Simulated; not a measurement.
## Sensitivity of the G0W0 gap of AlAs (honeycomb monolayer)

Aim: change settings of a G0W0 run on AlAs (honeycomb monolayer) and see what moves.

Program: an electronic-structure code. Level of theory: G0W0 on PBE, plane waves, PAW; PAW set soft_1. Results are calculated unless marked as measured.

## Step 1: The starting structure

The cell holds 2 atoms: 1 Al and 1 As. Its edges and angles: a = 4.057 Å, b = 4.057 Å, c = 24.100 Å, α = 90.0°, β = 90.0°, γ = 120.0°. Vacuum lies along c.

The structure was relaxed with PBE. The runs that relaxed it are not among those shown. The Coulomb interaction is cut off across the vacuum.

## Step 2: The base run: 6×6×1 mesh, 309 empty bands, screening to 54 eV, PAW set soft_1 files

Now the one-shot GW correction: screening in the RPA, then the self-energy of the levels asked for. This step takes PAW set soft_1 files.

input.yaml reads:

```yaml
crystal:
  lattice:
    - [4.0571401681, 0.0, 0.0]
    - [-2.0285700841, 3.5135864523, 0.0]
    - [0.0, 0.0, 24.1]
  atoms:
    - { symbol: Al, position: [0.3333333333, 0.6666666667, 0.4909460612] }
    - { symbol: As, position: [0.6666666667, 0.3333333333, 0.5090539388] }
  periodic: [true, true, false]
kpoints:
  mp_grid: { grid: [6, 6, 1] }
hamiltonian:
  xc: pbe
  pseudopotentials: { kind: paw, paw: { folder: soft_1 } }
scf:
  occupations: { method: fixed }
gw:
  n_empty_bands: 309
  ecut_chi: 54.0
  qp_bands: [v2, c2]
  qp_kpoints: band_edges
  screening: { model: contour_deformation }
```

On the command line:

```console
$ dft run input.yaml --threads 8 --pin off --max-ram 17510MiB --backend cpu --events-out ev --progress --plain --runs-dir out
```

Numbers of over 12 decimals in the logs are rounded to 6 here.

Log:

```text
Engine: dft, aarch64-unknown-linux-gnu
Pseudopotentials: kind: paw
Pseudopotential: Al, paw, valence charge 3, recommended cutoff 420 eV (normal), soft_1/Al.paw
Pseudopotential: As, paw, valence charge 15, recommended cutoff 420 eV (normal), soft_1/As.paw
Functional definition: PBE
  parameter kappa = 0.804
  parameter beta = 0.066725
  exchange = pbe_x(kappa = kappa, mu = beta*pi^2/3)
  correlation = pbe_c(beta = beta)
Crystal: 2 atoms, lattice volume = 343.548 Å³
Basis set: ecut = 420 eV, 6681 PW (Γ)
Bands: 13, of which v1, the nominal top of the filled ones, is band 9 counted from 1 (8 counted from 0)
Symmetry: 6 space group operations
Space group: P3m1 (ITA 156), of the structure as read, at distance tolerance 7.0e-5 Å
k-points: 7 of 36 (time reversal used)
Non-local potential: Al, projectors of the file, l = 0: 2, l = 1: 2, l = 2: 1
Non-local potential: As, projectors of the file, l = 0: 2, l = 1: 2, l = 2: 3, l = 3: 1
PAW form: soft (Blöchl's): semilocal exchange-correlation on the pseudo side does not see the compensation charge
PAW one-centre angular grid: Al, 110 points (default); XC on 64 Gauss nodes
PAW one-centre angular grid: As, 590 points (default); XC on 64 Gauss nodes
Initial density: superposition of atomic densities (neutral atoms: chi_scale 0, normalization atom)
Initial wavefunctions: pseudopotential atomic-orbital guess
Functional: x = pbe(κ = 0.804, μ = 0.219515), c = pbe(β = 0.066725)
SCF iter   1: F=—  HF=-5394.075043 eV  |F-HF|=—  |Δ(HF+E_count)|=         —  Δρ=1.58e-2  dr2=1.75e0  ethr=3.10e-3  ⟨swp⟩=6.6  Hψ=549  notcnv=0  defer=11
preconditioner: auto → none  [insulator: Δε(μ)=1.932 eV  Ē_g=9.302 eV  n_scr=12 (ndim 8)  ℏωp=5.7 eV  f_vac=0.769  ε∞_Penn≈1.4]
SCF iter   2: F=—  HF=-5393.765890 eV  |F-HF|=—  |Δ(HF+E_count)|=   3.09e-1  Δρ=7.79e-3  dr2=7.92e-1  ethr=3.10e-3  ⟨swp⟩=4.9  Hψ=254  notcnv=0  defer=13
SCF iter   3: F=—  HF=-5393.663781 eV  |F-HF|=—  |Δ(HF+E_count)|=   1.02e-1  Δρ=4.82e-3  dr2=2.84e-1  ethr=3.10e-3  ⟨swp⟩=3.9  Hψ=252  notcnv=0  defer=14
SCF iter   4: F=—  HF=-5393.617737 eV  |F-HF|=—  |Δ(HF+E_count)|=   4.60e-2  Δρ=2.42e-3  dr2=4.42e-2  ethr=1.58e-3  ⟨swp⟩=2.7  Hψ=150  notcnv=0  defer=12
SCF iter   5: F=—  HF=-5393.609595 eV  |F-HF|=—  |Δ(HF+E_count)|=   8.14e-3  Δρ=6.23e-4  dr2=1.86e-3  ethr=2.45e-4  ⟨swp⟩=2.7  Hψ=146  notcnv=0  defer=14
SCF iter   6: F=—  HF=-5393.609369 eV  |F-HF|=—  |Δ(HF+E_count)|=   2.25e-4  Δρ=1.19e-4  dr2=8.33e-5  ethr=1.03e-5  ⟨swp⟩=2.9  Hψ=136  notcnv=0  defer=14
SCF iter   7: F=—  HF=-5393.609370 eV  |F-HF|=—  |Δ(HF+E_count)|=   8.15e-7  Δρ=2.99e-5  dr2=2.34e-6  ethr=4.63e-7  ⟨swp⟩=2.6  Hψ=131  notcnv=0  defer=14
[...]
E_kinetic    = 118.261623
  E_local      = -13446.790959  (includes V_loc(G=0)·N_el)
  E_nonlocal   = -383.052341
  E_hartree    = 6729.575229
  E_xc         = -106.613365
  E_vxc        = -100.833629  (∫ρ·V_xc dr)
  E_paw        = -2482.896380  (= ΣΔE_a)
  E_vpaw       = -115.852691  (= ΣTr[D̂ρ^β])
  E_aug_tail   = -0.000008  (compensation charges beyond the density's cutoff)
  E_ewald      = 4177.906832
  E_smearing   = -0.000000  (= −TS)
  E_closure    = -0.000000  (closes the sum)
  Σ components = -5393.609371   (vs F -5393.609371, Δ=0.00e0)
--- Band table (eV; the first three rows and the last of 7) ---
  k-point 0: bands = [... 5 lower, -16.0541, -7.2230, -5.7752, -5.7752, -3.4933, -1.4596, -0.4718, -0.4718]
  k-point 1: bands = [... 5 lower, -15.8400, -7.6028, -6.7592, -6.1149, -2.5094, -1.3187 (-1.3187°), -0.2741, 0.1627]
  k-point 2: bands = [... 5 lower, -15.3116, -9.4543, -6.6372, -6.1374, -2.7414, -1.9717, 0.1003, 1.0629]
  k-point 6: bands = [... 5 lower, -14.7866, -10.1217, -8.3967, -5.1917, -3.0314, -0.1576, 1.0718, 1.7461]
  ° read free of the cell's end (the report's vacuum.weakly_bound_levels)
--- G₀W₀: contour deformation, 6 samples at zero and on the imaginary axis and 2 off it, 36 q-points, 309 empty bands' worth ---
  eigenvalues of the whole cell's RPA ε∞ on this k-mesh (on a slab, of 1 + 4πα/V) = 1.1236, 2.6339, 2.6339; static W/v taken at q = 0 is 0.596088
  gw.qp_kpoints: band_edges: 6 of 7 stored k-points solved, in 1 pass; an edge of the gap read off the rows below is read off those points alone
    valence top: of the k-points left out ik 4 came nearest to being solved in a further pass, in band 9 (counted from 1, as in the quasiparticle table): it holds the edge there only if its correction is more favourable than any solved in that band by at least 1.075 eV; those differ by 0.135 eV
    conduction bottom: of the k-points left out ik 4 came nearest to being solved in a further pass, in band 10 (counted from 1, as in the quasiparticle table): it holds the edge there only if its correction is more favourable than any solved in that band by at least 1.206 eV; those differ by 0.296 eV
    ik  band        ε_KS         Σx   Σc(E_QP)       V_xc       Z   E_QP_lin       E_QP  E_QP is
     0     8     -5.7752   -15.9676     1.4718   -13.8941  0.7258    -6.3895    -6.3769  root
     0     9     -5.7752   -15.9676     1.4718   -13.8941  0.7258    -6.3895    -6.3769  root
     0    10     -3.4933    -8.0056    -3.0566   -11.8350  0.7433    -2.6997    -2.7205  root
     0    11     -1.4596    -3.1539    -2.3444    -5.8846  0.7822    -1.0675    -1.0733  root
     1     8     -6.7592   -13.3955     1.9941   -10.6634  0.6717    -7.5357    -7.4971  root
     1     9     -6.1149   -15.7952     1.5667   -13.6021  0.7202    -6.7559    -6.7413  root
     1    10     -2.5094    -6.9147    -3.1378   -10.7184  0.7323    -1.8247    -1.8435  root
     1    11     -1.3187    -4.3036    -2.9330    -7.7194  0.7468    -0.8251    -0.8359  root
[...]
6     8     -8.3967   -14.9149     2.4984   -11.7290  0.6503    -9.1069    -9.0842  root
     6     9     -5.1917   -13.8442     1.2737   -11.8987  0.7112    -5.8815    -5.8636  root
     6    10     -3.0314    -5.2330    -3.1590    -8.8691  0.7199    -2.5455    -2.5543  root
     6    11     -0.1576    -3.2157    -3.2769    -6.8727  0.7280     0.2119     0.2225  root
[key lines of the parts left out:]
SCF converged after 8 iterations
Free energy (F): -5393.609371 eV
Fermi energy:    -5.191696 eV
```

Wall time 53 s (8 threads of Arm Neoverse V1, shared host); peak memory 4.3 GiB.

This step gave:

```
bands summed                                 : 318
plane waves in the screening matrix          : 335
q-points in the mesh                         : 36
G0W0 gap on the mesh                         : 3.143 eV
k of the valence top                         : 0.3333, 0.3333, 0
k of the conduction bottom                   : 0, 0, 0
starting gap on the mesh                     : 1.698 eV
Z at the valence top                         : 0.7112
Z at the conduction bottom                   : 0.7433
least direct G0W0 gap on the computed points : 3.309 eV
```

The gap on the mesh goes from 1.70 eV to 3.14 eV, a correction of +1.44 eV. Between the two edge states, bare exchange in place of the xc potential would open the gap by 5.77 eV, and correlation takes back 4.33 eV.

## Step 3: Variant: frequency model

Edit input.yaml of step 2 so:

```diff
@@ -21,2 +21,2 @@
   qp_kpoints: band_edges
-  screening: { model: contour_deformation }
+  screening: { model: godby_needs }
```

Log:

```text
[...]
Crystal: 2 atoms, lattice volume = 343.548 Å³
Basis set: ecut = 420 eV, 6681 PW (Γ)
Bands: 13, of which v1, the nominal top of the filled ones, is band 9 counted from 1 (8 counted from 0)
[... 1 set-up line as in the run before ...]
[...]
k-points: 7 of 36 (time reversal used)
[...]
SCF iter   1: F=—  HF=-5394.075043 eV  |F-HF|=—  |Δ(HF+E_count)|=         —  Δρ=1.58e-2  dr2=1.75e0  ethr=3.10e-3  ⟨swp⟩=6.6  Hψ=549  notcnv=0  defer=11
[...]
SCF iter   8: F=-5393.609371 eV  HF=-5393.609371 eV  |F-HF|=3.84e-9  |Δ(HF+E_count)|=   4.46e-7  Δρ=2.96e-6  dr2=3.67e-8  ethr=5.56e-10  ⟨swp⟩=11.4  Hψ=705  notcnv=0
SCF 1 converged in 8 iterations: F = -5393.609371 eV  dr2 = 3.67e-8
[...]
NSCF: frozen V_eff on 7 k-points
G₀W₀ screening: q 1/7
[... further progress lines ...]
SCF converged after 8 iterations
Free energy (F): -5393.609371 eV
[...]
Internal energy: -5393.609371 eV  (E = F + TS)
E sigma→0 (E₀):  -5393.609371 eV
Fermi energy:    -5.191696 eV
[...]
--- Band table (eV; the first three rows and the last of 7) ---
  k-point 0: bands = [... 5 lower, -16.0541, -7.2230, -5.7752, -5.7752, -3.4933, -1.4596, -0.4718, -0.4718]
  k-point 1: bands = [... 5 lower, -15.8400, -7.6028, -6.7592, -6.1149, -2.5094, -1.3187 (-1.3187°), -0.2741, 0.1627]
  k-point 2: bands = [... 5 lower, -15.3116, -9.4543, -6.6372, -6.1374, -2.7414, -1.9717, 0.1003, 1.0629]
  k-point 6: bands = [... 5 lower, -14.7866, -10.1217, -8.3967, -5.1917, -3.0314, -0.1576, 1.0718, 1.7461]
  ° read free of the cell's end (the report's vacuum.weakly_bound_levels)
--- G₀W₀: ω_p = 30.9158 eV, 36 q-points, 309 empty bands' worth ---
[...]
GN-PPA: 1554412/3484375 pairs with Re ω̃² < 0 across q-mesh
[...]
0     8     -5.7752   -15.9676     1.4275   -13.8941  0.7595    -6.4271    -6.4212  root
     0     9     -5.7752   -15.9676     1.4275   -13.8941  0.7595    -6.4271    -6.4212  root
     0    10     -3.4933    -8.0056    -3.0572   -11.8350  0.7766    -2.7129    -2.7210  root
     0    11     -1.4596    -3.1539    -2.3505    -5.8846  0.8246    -1.0773    -1.0793  root
     1     8     -6.7592   -13.3955     1.7886   -10.6634  0.7420    -7.7190    -7.7026  root
     1     9     -6.1149   -15.7952     1.5107   -13.6021  0.7563    -6.8042    -6.7973  root
     1    10     -2.5094    -6.9147    -3.1164   -10.7184  0.7753    -1.8150    -1.8221  root
     1    11     -1.3187    -4.3036    -2.9209    -7.7194  0.7966    -0.8200    -0.8237  root
[...]
6     8     -8.3967   -14.9149     2.2966   -11.7290  0.7307    -9.3018    -9.2859  root
     6     9     -5.1917   -13.8442     1.1731   -11.8987  0.7550    -5.9728    -5.9642  root
     6    10     -3.0314    -5.2330    -3.1821    -8.8691  0.7669    -2.5743    -2.5773  root
     6    11     -0.1576    -3.2157    -3.2769    -6.8727  0.7852     0.2249     0.2225  root
```

Elapsed: 58 s, on 8 threads; peak memory 4.2 GiB.

The G0W0 gap on the mesh is 3.243 eV.

Against the base:

| setting | base | variant |
| --- | --- | --- |
| frequency model | contour deformation | plasmon pole |

| quantity | variant | base |
| --- | --- | --- |
| starting gap on the mesh | 1.698 | 1.698 |
| G0W0 gap on the mesh | 3.243 | 3.143 |
| least direct G0W0 gap on the computed points | 3.387 | 3.309 |
| Z at the valence top | 0.755 | 0.711 |
| Z at the conduction bottom | 0.777 | 0.743 |

## Step 4: Outcome

```
base            : 3.14 eV, 53 s
frequency model : 3.24 eV, 58 s
```

What this shows: Frequency model: the gap moves by +0.10 eV. All runs here use a coarse mesh and modest cutoffs; they test settings and are not final values. The mesh in the plane is coarse for a sheet; gap and any exciton binding can still move on denser ones. The many-body steps are scalar-relativistic: spin-orbit coupling is not in them.

[Paths, hosts, dates, memory and timing lines, banners, echoed tables and standing remarks are left out of the program output.]

[Logs are printed without paths, hosts, clocks, repeated set-up lines and the standing remarks that a program may print on its own settings, such as how far it seeks lower states.]

[Runs of the session that timed out or met a known fault of the program may be left out.]

[Cells called generated may have been cut or substituted from an entry of the Crystallography Open Database or the Materials Project.]

[Hosts, paths, dates, database ids (printed as entryN), source tags and the programs' standing remarks are cut or masked in the printed files.]
